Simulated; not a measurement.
# Scatterers in a linear Cd chain, part 4 of 5

Which defect blocks the current most, and in which spin?

DFT LDA, plane waves, PAW; relaxation of a chain's period (the session's first sound run).

So far, conductance of the junction (G₀): step 5 (transmission between the leads, 13 atoms, spin none, defect …) 0.00212.

### 6. Relaxation of the scattering region, 13 atoms, spin collinear, defect N set into the chain

This step: DFT LDA, plane waves, PAW; relaxation of a junction in a chain, ends held.

System of this step: linear Cd chain, N set into the chain. The cell holds 13 atoms: 12 Cd and 1 N. Its edges and angles: a = 7.500 Å, b = 7.500 Å, c = 34.709 Å, α = 90.0°, β = 90.0°, γ = 90.0°. Regions: held atoms, 8 atoms (8 Cd); free atoms, 5 atoms (4 Cd and 1 N). Vacuum lies along a and b. The structure's axis is c.

5 atoms at the defect are free to relax, while 8 stay where the perfect chain has them, so that the ends still repeat as a lead.

File input.yaml:

```yaml
crystal:
  lattice:
    - [7.5, 0.0, 0.0]
    - [0.0, 7.5, 0.0]
    - [0.0, 0.0, 34.7089909733]
  atoms:
    - { symbol: Cd, position: [0.5, 0.5, 0.0] }
    - { symbol: Cd, position: [0.5, 0.5, 0.079956206] }
    - { symbol: Cd, position: [0.5, 0.5, 0.159912413] }
    - { symbol: Cd, position: [0.5, 0.5, 0.239868619] }
    - { symbol: Cd, position: [0.5, 0.5, 0.319824826] }
    - { symbol: Cd, position: [0.5, 0.5, 0.399781032] }
    - { symbol: Cd, position: [0.5, 0.5, 0.479737239] }
    - { symbol: Cd, position: [0.5, 0.5, 0.600218968] }
    - { symbol: Cd, position: [0.5, 0.5, 0.680175174] }
    - { symbol: Cd, position: [0.5, 0.5, 0.760131381] }
    - { symbol: Cd, position: [0.5, 0.5, 0.840087587] }
    - { symbol: Cd, position: [0.5, 0.5, 0.920043794] }
    - { symbol: "N", position: [0.5, 0.5, 0.538583663], spin: 0.3 }
magnetization:
  spin_polarized: true
kpoints:
  mp_grid: { grid: [1, 1, 2] }
scf:
  occupations: { method: fermi_dirac, width: 0.05 }
hamiltonian:
  xc: lda
relax:
  constraints: [{ sites: [0, 1, 2, 3, 8, 9, 10, 11] }]
  f_tol: 0.03
  max_steps: 40
```

Command:

```
$ dft run input.yaml --threads 4 --pin off --max-ram 8192MiB --backend cpu --events-out ev --progress --plain --runs-dir out
```

Numbers of over 12 decimals in the logs are rounded to 6 here.

What it wrote:

```text
[...]
Crystal: 13 atoms, lattice volume = 1952.381 Å³
Basis set: ecut = 420 eV, 38243 PW (Γ)
Bands: 148, of which v1, the nominal top of the filled ones, is band 123 counted from 1 (122 counted from 0)
Symmetry: 8 space group operations
[...]
k-points: 2
[...]
Starting moments: Σ|m| = 0.3 μB on 1 of 13 sites
[...]
SCF iter   1: F=—  HF=-97779.069582 eV  |F-HF|=—  |Δ(HF+E_count)|=         —  Δρ=1.51e-2 (↑1.25e-2 ↓1.51e-2)  dr2=4.30e1  dr2_m=3.40e-2  M=0.017 μB ∫|m|=0.084 μB  β_m=0.30  ethr=3.10e-3  ⟨swp⟩=11.0  Hψ=2616  notcnv=0  defer=2
[...]
SCF iter  45: F=-97771.532384 eV  HF=-97771.532391 eV  |F-HF|=7.66e-6  |Δ(HF+E_count)|=   1.17e-5  Δρ=8.84e-6 (↑6.65e-6 ↓8.84e-6)  dr2=9.96e-6  dr2_m=1.16e-7  M=0.919 μB ∫|m|=1.041 μB  ethr=9.18e-9  ⟨swp⟩=2.0  Hψ=1872  notcnv=0
at 14 of the mixer's solves, the last at iteration 40, it left a direction of its history that read negative out of its fit and stepped the other way along it
smearing (spin ↓): bands 121 to 122 share 1.190 electrons (they would hold 1.040 with every lower band full and every higher one empty; bands counted from 0; each is filled to between 0.5946 and 0.5954 of a full level; at each k-point the levels lie within 7.4e-10 eV, against a smearing width of 0.0500 eV). The entropy term TS of this state is 0.0959 eV
SCF 1 converged in 45 iterations: F = -97771.532384 eV  dr2 = 9.96e-6
[...]
relax step   1: F+E_penalty+E_count = -97771.53238353 eV  Δ(F+E_penalty+E_count) = +0.000e0 eV  max|allowed force component| = 1.169e0 eV/Å  Δτ_max = 0.0000 Å  (45 SCF iters, dr2 threshold 2.25e-5 eV, accepted)
[...]
Starting moments: Σ|m| = 0.3 μB on 1 of 13 sites; this step starts from the density that it was given
[...]
SCF iter  11: F=-97771.708657 eV  HF=-97771.708664 eV  |F-HF|=7.76e-6  |Δ(HF+E_count)|=   7.07e-7  Δρ=4.91e-6 (↑2.93e-6 ↓4.91e-6)  dr2=8.22e-6  dr2_m=1.58e-7  M=0.804 μB ∫|m|=0.897 μB  ethr=9.17e-9  ⟨swp⟩=1.0  Hψ=1460  notcnv=0
SCF 2 converged in 11 iterations: F = -97771.708657 eV  dr2 = 8.22e-6
relax step   2: F+E_penalty+E_count = -97771.70865672 eV  Δ(F+E_penalty+E_count) = -1.763e-1 eV  max|allowed force component| = 4.421e-1 eV/Å  Δτ_max = 0.1945 Å  (11 SCF iters, dr2 threshold 8.54e-5 eV, accepted)
[...]
SCF iter  11: F=-97771.743004 eV  HF=-97771.743006 eV  |F-HF|=2.05e-6  |Δ(HF+E_count)|=   1.47e-7  Δρ=3.25e-6 (↑2.60e-6 ↓3.25e-6)  dr2=2.25e-6  dr2_m=4.32e-8  M=0.686 μB ∫|m|=0.770 μB  ethr=3.55e-9  ⟨swp⟩=2.0  Hψ=1474  notcnv=0
SCF 3 converged in 11 iterations: F = -97771.743004 eV  dr2 = 2.25e-6
relax step   3: F+E_penalty+E_count = -97771.74300351 eV  Δ(F+E_penalty+E_count) = -3.435e-2 eV  max|allowed force component| = 2.522e-1 eV/Å  Δτ_max = 0.1631 Å  (11 SCF iters, dr2 threshold 1.22e-5 eV, accepted)
[...]
relax step   4: F+E_penalty+E_count = -97771.75321776 eV  Δ(F+E_penalty+E_count) = -1.021e-2 eV  max|allowed force component| = 1.031e-1 eV/Å  Δτ_max = 0.0509 Å  (14 SCF iters, dr2 threshold 9.09e-6 eV, accepted)
[...]
relax step   5: F+E_penalty+E_count = -97771.75371021 eV  Δ(F+E_penalty+E_count) = -4.924e-4 eV  max|allowed force component| = 2.709e-2 eV/Å  Δτ_max = 0.0146 Å  (12 SCF iters, dr2 threshold 1.78e-6 eV, accepted)
[...]
SCF iter   5: F=-97771.753710 eV  HF=-97771.753710 eV  |F-HF|=4.20e-8  |Δ(HF+E_count)|=   1.64e-9  Δρ=3.70e-7 (↑3.02e-7 ↓3.70e-7)  dr2=4.40e-8  dr2_m=5.45e-11  M=0.656 μB ∫|m|=0.735 μB  ethr=2.23e-11  ⟨swp⟩=1.0  Hψ=1168  notcnv=0
SCF 6 converged in 5 iterations: F = -97771.753710 eV  dr2 = 4.40e-8
relax step   6: F+E_penalty+E_count = -97771.75371021 eV  Δ(F+E_penalty+E_count) = -4.366e-9 eV  max|allowed force component| = 2.682e-2 eV/Å  Δτ_max = 0.0000 Å  (5 SCF iters, accepted)
SCF converged after 5 iterations
Magnetization: 0.6560 μB (122.8280 up, 122.1720 down)
Absolute magnetization: 0.7396 μB (∫|ρ↑−ρ↓|, with the PAW one-centre terms)
[...]
Per-site moments (μB) at R_I (Å): [(0.00212375, 1.144770), (0.00213734, 1.144770), (0.00211184, 1.144770), (0.00191183, 1.144770), (0.00210855, 1.204444), (0.000466989, 1.117503), (0.011252, 0.813325), (0.011345, 0.813857), (4.9435898859633016e-5, 1.115885), (0.00139459, 1.144770), (0.00189221, 1.144770), (0.002062, 1.144770), (0.403397, 0.813325)]
Free energy (F): -97771.753710 eV
[...]
Internal energy: -97771.655514 eV  (E = F + TS)
E sigma→0 (E₀):  -97771.704612 eV
Entropy (-TS):   -0.098197 eV (-7.554 meV/atom)
Fermi energy:    -0.869619 eV
[...]
--- Forces (eV/Å), atoms counted from 1 ---
  atom   1  Cd    -0.00000000     0.00000000    -0.00933487
  atom   2  Cd    -0.00000000     0.00000000    -0.00680638
  atom   3  Cd     0.00000000     0.00000000     0.00982448
  atom   4  Cd     0.00000000     0.00000000     0.58246324
  atom   5  Cd     0.00000000     0.00000000     0.00127890
  atom   6  Cd    -0.00000000     0.00000000    -0.01900847
  atom   7  Cd     0.00000000    -0.00000000     0.02682275
  atom   8  Cd    -0.00000000    -0.00000000    -0.00421358
  atom   9  Cd    -0.00000000    -0.00000000    -0.33916737
  atom  10  Cd    -0.00000000     0.00000000    -0.16335868
  atom  11  Cd    -0.00000000    -0.00000000    -0.05328092
  atom  12  Cd    -0.00000000     0.00000000    -0.01844247
  atom  13  N     -0.00000000    -0.00000000    -0.00679234
  max |Σ_I F_I| component: 1.57e-5 eV/Å
--- Relaxed structure (6 steps of the walk, 6 accepted, 0 SCFs on fresh bases) ---
  F+E_penalty+E_count = -97771.75371021 eV   max|allowed force component| = 2.682e-2 eV/Å
  atoms:
    - { symbol: Cd, position: [0.5, 0.5, 0.0] }
    - { symbol: Cd, position: [0.5, 0.5, 0.079956] }
    - { symbol: Cd, position: [0.5, 0.5, 0.159912] }
    - { symbol: Cd, position: [0.5, 0.5, 0.239869] }
    - { symbol: Cd, position: [0.5, 0.5, 0.326410] }
    - { symbol: Cd, position: [0.5, 0.5, 0.410534] }
    - { symbol: Cd, position: [0.5, 0.5, 0.488586] }
    - { symbol: Cd, position: [0.5, 0.5, 0.602236] }
    - { symbol: Cd, position: [0.5, 0.5, 0.680175] }
    - { symbol: Cd, position: [0.5, 0.5, 0.760131] }
    - { symbol: Cd, position: [0.5, 0.5, 0.840088] }
    - { symbol: Cd, position: [0.5, 0.5, 0.920044] }
    - { symbol: N, position: [0.5, 0.5, 0.545393] }
```

Run time: 3.4 min. Hardware: 4 threads of Arm Neoverse V1, shared host; peak memory 3.9 GiB; 13 min of CPU time.

The steps of the relaxation:

| step | energy less that of the first step (eV) | largest force component (eV/Å) |
| --- | --- | --- |
| 1 | 0.0000 | 1.1690 |
| 2 | -0.1763 | 0.4421 |
| 3 | -0.2106 | 0.2522 |
| 4 | -0.2208 | 0.1031 |
| 5 | -0.2213 | 0.0271 |
| 6 | -0.2213 | 0.0268 |

The run keeps the 8 symmetry operations that it works with, so distortions that break them were not tested.

The atoms that moved most (Å):

| atom | dx | dy | dz | length |
| --- | --- | --- | --- | --- |
| Cd6 | 0.000 | 0.000 | 0.373 | 0.373 |
| Cd7 | 0.000 | 0.000 | 0.307 | 0.307 |
| N13 | 0.000 | 0.000 | 0.236 | 0.236 |
| Cd5 | 0.000 | 0.000 | 0.229 | 0.229 |
| Cd8 | 0.000 | 0.000 | 0.070 | 0.070 |

The relaxed structure:

```
Cd N
1.0
     7.50000    0.00000    0.00000
     0.00000    7.50000    0.00000
     0.00000    0.00000   34.70899
Cd N
12 1
Direct
  0.50000 0.50000 0.00000
  0.50000 0.50000 0.07996
  0.50000 0.50000 0.15991
  0.50000 0.50000 0.23987
  0.50000 0.50000 0.32641
  0.50000 0.50000 0.41053
  0.50000 0.50000 0.48859
  0.50000 0.50000 0.60224
  0.50000 0.50000 0.68018
  0.50000 0.50000 0.76013
  0.50000 0.50000 0.84009
  0.50000 0.50000 0.92004
  0.50000 0.50000 0.54539
```

Numbers from this step:

```yaml
energy_at_zero_smearing: -97771.7046 eV
total_moment: 0.6560 μB
absolute_moment: 0.7396 μB
```

Site moment by atom:

| atom | site moment (μB) |
| --- | --- |
| Cd1 | 0.002 |
| Cd2 | 0.002 |
| Cd3 | 0.002 |
| Cd4 | 0.002 |
| Cd5 | 0.002 |
| Cd6 | 0.000 |
| Cd7 | 0.011 |
| Cd8 | 0.011 |
| Cd9 | 0.000 |
| Cd10 | 0.001 |
| Cd11 | 0.002 |
| Cd12 | 0.002 |
| N13 | 0.403 |

The largest force component on a free atom ends at 0.027 eV/Å, under the limit of 0.03. N ends nearest to Cd at 1.97 Å and Cd at 1.97 Å; its sphere holds +0.40 μB.

### 7. Transmission between the leads, 13 atoms, spin collinear, defect N set into the chain

This step: DFT LDA, plane waves, PAW; transmission of a junction in a chain.

The transmission is computed for this geometry, now with spin, unlike the transmission run before, since moments are present or seeded here.

File input.yaml:

```yaml
crystal:
  lattice:
    - [7.5, 0.0, 0.0]
    - [0.0, 7.5, 0.0]
    - [0.0, 0.0, 34.7089909733]
  atoms:
    - { symbol: Cd, position: [0.5, 0.5, 0.0] }
    - { symbol: Cd, position: [0.5, 0.5, 0.079956206] }
    - { symbol: Cd, position: [0.5, 0.5, 0.159912413] }
    - { symbol: Cd, position: [0.5, 0.5, 0.239868619] }
    - { symbol: Cd, position: [0.5, 0.5, 0.326410304] }
    - { symbol: Cd, position: [0.5, 0.5, 0.410534454] }
    - { symbol: Cd, position: [0.5, 0.5, 0.4885862157] }
    - { symbol: Cd, position: [0.5, 0.5, 0.6022364391] }
    - { symbol: Cd, position: [0.5, 0.5, 0.680175174] }
    - { symbol: Cd, position: [0.5, 0.5, 0.760131381] }
    - { symbol: Cd, position: [0.5, 0.5, 0.840087587] }
    - { symbol: Cd, position: [0.5, 0.5, 0.920043794] }
    - { symbol: "N", position: [0.5, 0.5, 0.5453927675], spin: 0.4 }
magnetization:
  spin_polarized: true
kpoints:
  mp_grid: { grid: [1, 1, 4] }
scf:
  occupations: { method: fermi_dirac, width: 0.05 }
hamiltonian:
  xc: lda
output:
  transmission:
    e_range: [-2, 2]
    de: 0.035
    kmesh: [1, 1]
    reduced_basis: true
    leads: [[11, 0]]
  dos: { projected: true, e_range: [-4, 3] }
  write_potential: true
  write_density: true
  volumetric_format: npy
```

What it wrote:

```text
[...]
Crystal: 13 atoms, lattice volume = 1952.381 Å³
Basis set: ecut = 420 eV, 38243 PW (Γ)
Bands: 148, of which v1, the nominal top of the filled ones, is band 123 counted from 1 (122 counted from 0)
Symmetry: 8 space group operations
[...]
k-points: 3 of 4 (time reversal used)
[...]
Starting moments: Σ|m| = 0.4 μB on 1 of 13 sites
[...]
SCF iter   1: F=—  HF=-97779.087851 eV  |F-HF|=—  |Δ(HF+E_count)|=         —  Δρ=1.55e-2 (↑1.20e-2 ↓1.55e-2)  dr2=3.90e1  dr2_m=6.12e-2  M=0.040 μB ∫|m|=0.120 μB  β_m=0.30  ethr=3.10e-3  ⟨swp⟩=10.2  Hψ=3950  notcnv=0  defer=2
[...]
SCF iter  51: F=-97771.742241 eV  HF=-97771.742241 eV  |F-HF|=1.60e-8  |Δ(HF+E_count)|=   2.01e-8  Δρ=4.34e-7 (↑4.34e-7 ↓2.54e-7)  dr2=2.00e-8  dr2_m=4.69e-10  M=-0.643 μB ∫|m|=0.722 μB  ethr=4.08e-11  ⟨swp⟩=17.5  Hψ=4354  notcnv=0
SCF 1 converged in 51 iterations: F = -97771.742241 eV  dr2 = 2.00e-8
[...]
transmission: 88 of 528 steps passed
transmission: 132 of 528 steps passed
[...]
transmission: 528 of 528 steps passed
Second SCF, for the conductance: iteration 1, dr2 5.828e-2 eV
Second SCF, for the conductance: iteration 2, dr2 8.217e-2 eV
Second SCF, for the conductance: iteration 3, dr2 1.102e-1 eV
Second SCF, for the conductance: iteration 4, dr2 1.256e-3 eV
Second SCF, for the conductance: iteration 5, dr2 1.155e-3 eV
Second SCF, for the conductance: iteration 6, dr2 1.342e-4 eV
Second SCF, for the conductance: iteration 7, dr2 1.734e-5 eV
Second SCF, for the conductance: iteration 8, dr2 8.474e-6 eV
Second SCF, for the conductance: iteration 9, dr2 5.946e-6 eV
Second SCF, for the conductance: iteration 10, dr2 2.746e-6 eV
Second SCF, for the conductance: iteration 11, dr2 2.019e-6 eV
Second SCF, for the conductance: iteration 12, dr2 2.873e-7 eV
Second SCF, for the conductance: iteration 13, dr2 1.210e-7 eV
Second SCF, for the conductance: iteration 14, dr2 3.966e-8 eV
Second SCF, for the conductance: iteration 15, dr2 6.242e-9 eV
transmission: 88 of 528 steps passed
transmission: 132 of 528 steps passed
[...]
transmission: 528 of 528 steps passed
SCF converged after 51 iterations
Magnetization: -0.6429 μB (122.1786 up, 122.8214 down)
Absolute magnetization: 0.7258 μB (∫|ρ↑−ρ↓|, with the PAW one-centre terms)
[...]
Per-site moments (μB) at R_I (Å): [(-0.00111438, 1.144770), (-0.00111966, 1.144770), (-0.00107949, 1.144770), (-0.00089613, 1.144770), (-0.000896207, 1.204444), (0.00037496, 1.117503), (-0.011604, 0.813325), (-0.011679, 0.813857), (0.00078791, 1.115885), (-0.000416876, 1.144770), (-0.000899053, 1.144770), (-0.00106012, 1.144770), (-0.418407, 0.813325)]
Free energy (F): -97771.742241 eV
[...]
Internal energy: -97771.647912 eV  (E = F + TS)
E sigma→0 (E₀):  -97771.695076 eV
Entropy (-TS):   -0.094329 eV (-7.256 meV/atom)
Fermi energy:    -0.906562 eV
[...]
--- Band table (eV; the first three rows and the last of 6) ---
  k-point 0 ↑: bands = [... 119 lower, -1.5148, -1.2014, -0.9538, -0.9538, -0.6004, -0.6004, -0.3023, -0.3023, ... 21 higher]
  k-point 1 ↑: bands = [... 119 lower, -1.7275, -0.9984, -0.9538, -0.9538, -0.6008, -0.6008, -0.3002, -0.3002, ... 21 higher]
  k-point 2 ↑: bands = [... 119 lower, -1.9190, -0.9537, -0.9537, -0.8415, -0.6012, -0.6012, -0.2980, -0.2980, ... 21 higher]
  k-point 2 ↓: bands = [... 119 lower, -1.9334, -1.5626, -1.5626, -0.8888, -0.6034, -0.6034, -0.3019, -0.3019, ... 21 higher]
--- Transmission ---
  basis      : 497 plane waves across, 44 finite elements along
  points     : 1, standing for a mesh of 1 x 1
[...]
filled         : 50.5 meV under the level at which it is neutral
    channels       : 0.000000e0 up, 0.000000e0 down
[...]
slowest decay  : 0.0065 /Å at (0.0000, 0.0000)
  junction   : crystal 0 to crystal 0, -0.69 to 31.24 Å
    transmission   : 0.000000e0 up, 0.000000e0 down
    error estimate : 2.273692e-11 up, 8.515989e-11 down from the reduction of the transverse basis, at the most 6.309953e-5 at 1.955000 eV
    conductance    : 3.5149e13 S/m² at 300 K (3.5031e13 on every other energy)
[...]
resistance     : 5.5578e-3 Ω µm² beyond half of each lead's own
```

Wall time 11 min (4 threads); peak memory 6.2 GiB; 40 min of CPU time.

This step gave:

- energy at zero smearing: -97771.6951 eV
- total moment: -0.6429 μB
- absolute moment: 0.7258 μB
- transmission at the energy nearest the Fermi level, spin up: 0
- transmission at the energy nearest the Fermi level, spin down: 0
- channels at the energy nearest the Fermi level, spin up: 0
- channels at the energy nearest the Fermi level, spin down: 0
- step of the lead's Hamiltonian: 78.8 meV
- slowest decay in the lead at the energy nearest the Fermi level: 0.0065 Å⁻¹
- conductance of the junction: 0.2552 G₀

Transmission against energy, zero at the Fermi level:

| energy (eV) | spin up | spin down |
| --- | --- | --- |
| -2.000 | 0.774 | 0.585 |
| -1.790 | 0.640 | 0.481 |
| -1.615 | 0.554 | 0.423 |
| -1.405 | 0.486 | 0.382 |
| -1.195 | 0.453 | 0.368 |
| -0.985 | 0.451 | 0.379 |
| -0.810 | 0.473 | 0.410 |
| -0.600 | 0.536 | 0.479 |
| -0.390 | 0.655 | 0.603 |
| -0.215 | 0.819 | 0.775 |
| -0.075 | 0.964 | 0.967 |
| -0.005 | 0 | 0 |
| 0.205 | 1.1e-5 | 1.3e-6 |
| 0.415 | 1.6e-4 | 3.4e-5 |
| 0.590 | 0.00233 | 0.00984 |
| 0.800 | 0.336 | 0.325 |
| 1.010 | 0.461 | 0.429 |
| 1.185 | 0.524 | 0.471 |
| 1.395 | 0.606 | 0.518 |
| 1.605 | 0.637 | 0.537 |
| 1.815 | 0.645 | 0.546 |

Open channels of the lead against energy, zero at the Fermi level:

| energy (eV) | spin up | spin down |
| --- | --- | --- |
| -2.00 | 1 | 1 |
| -1.90 | 1 | 1 |
| -1.79 | 1 | 1 |
| -1.69 | 1 | 1 |
| -1.58 | 1 | 1 |
| -1.48 | 1 | 1 |
| -1.37 | 1 | 1 |
| -1.23 | 1 | 1 |
| -1.12 | 1 | 1 |
| -1.02 | 1 | 1 |
| -0.92 | 1 | 1 |
| -0.81 | 1 | 1 |
| -0.70 | 1 | 1 |
| -0.60 | 1 | 1 |
| -0.49 | 1 | 1 |
| -0.39 | 1 | 1 |
| -0.28 | 1 | 1 |
| -0.18 | 1 | 1 |
| -0.07 | 1 | 1 |
| -0.01 | 0 | 0 |
| 0.07 | 0 | 0 |
| 0.17 | 0 | 0 |
| 0.28 | 2 | 2 |
| 0.38 | 2 | 2 |
| 0.48 | 2 | 2 |
| 0.59 | 3 | 3 |
| 0.69 | 3 | 3 |
| 0.80 | 3 | 3 |
| 0.91 | 3 | 3 |
| 1.01 | 3 | 3 |
| 1.11 | 3 | 3 |
| 1.22 | 3 | 3 |
| 1.36 | 3 | 3 |
| 1.47 | 3 | 3 |
| 1.57 | 3 | 3 |
| 1.68 | 3 | 3 |
| 1.78 | 3 | 3 |
| 1.89 | 3 | 3 |
| 1.99 | 3 | 3 |

Projected DOS an atom over height of the atomic layer and energy from the Fermi level. Layers: Cd Cd Cd Cd Cd Cd Cd N Cd Cd Cd Cd Cd (hydrogen named only where alone); broadened by a Gaussian of 0.15 eV, since few k-points sample the long cell.

Values in states/eV, 22 rows by 13 columns, each cell a mean:
```
0.08 0.09 0.09 0.09 0.08 0.08 0.13 0.17 0.07 0.04 0.05 0.06 0.07
0.24 0.26 0.26 0.24 0.23 0.24 0.36 0.25 0.21 0.15 0.15 0.18 0.21
0.17 0.18 0.18 0.17 0.16 0.18 0.26 0.14 0.17 0.13 0.12 0.14 0.15
0.02 0.02 0.02 0.02 0.02 0.03 0.03 0.04 0.02 0.02 0.02 0.02 0.02
0.00 0.00 0.00 0.00 0.00 0.00 0.01 0.25 0.01 0.00 0.00 0.00 0.00
0.01 0.01 0.01 0.01 0.01 0.04 0.16 2.80 0.14 0.03 0.01 0.01 0.01
0.02 0.02 0.02 0.02 0.04 0.11 0.36 3.62 0.29 0.09 0.05 0.03 0.03
0.04 0.04 0.03 0.03 0.03 0.07 0.19 1.41 0.16 0.06 0.04 0.03 0.03
0.20 0.21 0.19 0.15 0.07 0.04 0.19 4.27 0.25 0.03 0.05 0.10 0.16
0.31 0.33 0.29 0.20 0.07 0.07 0.29 2.38 0.36 0.05 0.06 0.14 0.24
0.12 0.13 0.11 0.08 0.03 0.04 0.12 0.20 0.14 0.03 0.03 0.06 0.10
0.03 0.04 0.13 0.20 0.19 0.08 0.07 0.22 0.08 0.08 0.19 0.19 0.11
0.06 0.08 0.29 0.45 0.35 0.13 0.19 0.36 0.20 0.13 0.39 0.43 0.24
0.08 0.09 0.17 0.24 0.23 0.11 0.13 0.23 0.15 0.11 0.22 0.23 0.15
0.26 0.25 0.11 0.12 0.43 0.32 0.12 0.43 0.16 0.27 0.26 0.11 0.12
0.30 0.30 0.15 0.18 0.52 0.35 0.21 0.44 0.26 0.28 0.34 0.17 0.15
0.26 0.18 0.23 0.28 0.31 0.34 0.30 0.54 0.33 0.32 0.26 0.18 0.25
0.29 0.18 0.31 0.30 0.39 0.37 0.46 0.59 0.50 0.33 0.32 0.19 0.31
0.26 0.20 0.38 0.23 0.59 0.29 0.76 0.60 0.65 0.33 0.36 0.18 0.36
0.26 0.39 0.19 0.50 0.30 0.47 0.61 0.37 0.61 0.57 0.20 0.39 0.30
0.33 0.46 0.18 0.61 0.23 0.84 0.46 0.17 0.49 0.82 0.12 0.55 0.26
0.56 0.24 0.57 0.30 0.74 1.62 0.44 0.08 0.31 1.03 0.18 0.61 0.23
```
Columns: height of the atomic layer (Å) from 0 to 31.9 (not evenly spaced); rows upwards: energy from the Fermi level (eV) from -3.98 to 1.47.

Site moment by atom:

| atom | site moment (μB) |
| --- | --- |
| Cd1 | -0.001 |
| Cd2 | -0.001 |
| Cd3 | -0.001 |
| Cd4 | -0.001 |
| Cd5 | -0.001 |
| Cd6 | 0.000 |
| Cd7 | -0.012 |
| Cd8 | -0.012 |
| Cd9 | 0.001 |
| Cd10 | 0.000 |
| Cd11 | -0.001 |
| Cd12 | -0.001 |
| N13 | -0.418 |

The conductance is 0.255 G₀, with 0 spin-up and 0 spin-down channels open in the lead; the transmission at the nearest energy alone would give 0 G₀, so T(E) varies within the thermal window. The lead's Hamiltonian steps by 78.8 meV, which the program calls too much for a lead. The largest term of the program's error estimate is 460 %.

[end of part 4 of 5]

[Logs are printed without paths, hosts, clocks, repeated set-up lines and the standing remarks that a program may print on its own settings, such as how far it seeks lower states.]

[Hosts, paths, dates, database ids (printed as entryN), source tags and the programs' standing remarks are cut or masked in the printed files.]
